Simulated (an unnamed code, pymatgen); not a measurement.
# What cell gives these lines?

Radiation: neutrons of λ = 2.0775 Å. One phase. Its formula is SrHf3.

Calculated pattern (pymatgen): kinematic powder neutron diffraction, constant wavelength, bound coherent scattering lengths of natural elements, Lorentz factor 1/(sin² θ cos θ), nuclear scattering alone, isotropic B of 0.94 Å² (Hf) and 1.14 Å² (Sr). Listed are all lines between 0° and 80°.

2θ in degrees (relative intensity): 25.617 (0.1), 36.543 (0.1), 45.161 (100), 52.640 (57), 59.434 (0.1), 65.781 (0.1), 77.664 (60)

Q: What are the crystal system, the lattice parameters and the possible space groups?

Take 1/d² = (2 sin θ/λ)² for each line. The values are whole multiples N of one number, 0.045549 Å⁻², so the metric is cubic with N = h² + k² + l².

```
2θ (°)  1/d² (Å⁻²)  N  hkl  a = d√N (Å)
25.617     0.04555  1  100       4.6855
36.543     0.09110  2  110       4.6855
45.161     0.13665  3  111       4.6856
52.640     0.18220  4  200       4.6856
59.434     0.22774  5  210       4.6856
65.781     0.27330  6  211       4.6855
77.664     0.36439  8  220       4.6856
```

Cell: a = 4.6856 Å; volume 102.9 Å³.

In the true structure no condition holds for general hkl: the lattice is primitive. The space group sets no further condition on zones or rows. Absences alone leave P23, Pm-3, P432, P-43m and Pm-3m; intensities must choose among them.

In the model, 1 formula unit of SrHf3 fills the cell, 25.7 Å³ a site, density 10.06 g/cm³.

The structure behind the pattern is SrHf3 in Pm-3m (no. 221):

```
site  atom    x    y  z
  3c    Hf  1/2  1/2  0
  1a    Sr    0    0  0
```

The structure is made up (other elements in a known structure type) and was relaxed with DFT (PBE) in that symmetry; it need not be stable.

What the underlying runs cost (SrHf3), all on 4 threads of Arm Neoverse V1, shared host:

| program | run | level | atoms | k-mesh | cutoff | wall time |
| --- | --- | --- | --- | --- | --- | --- |
| pymatgen | neutron powder pattern | – | – | – | – | 1.5 s |
| unnamed code | cell relaxation | PBE | 4 | 6×6×6 | 420 eV | 9.8 s |

[Logs are printed without paths, hosts, clocks, repeated set-up lines and the standing remarks that a program may print on its own settings, such as how far it seeks lower states.]

[A formula made up here can match a known compound.]
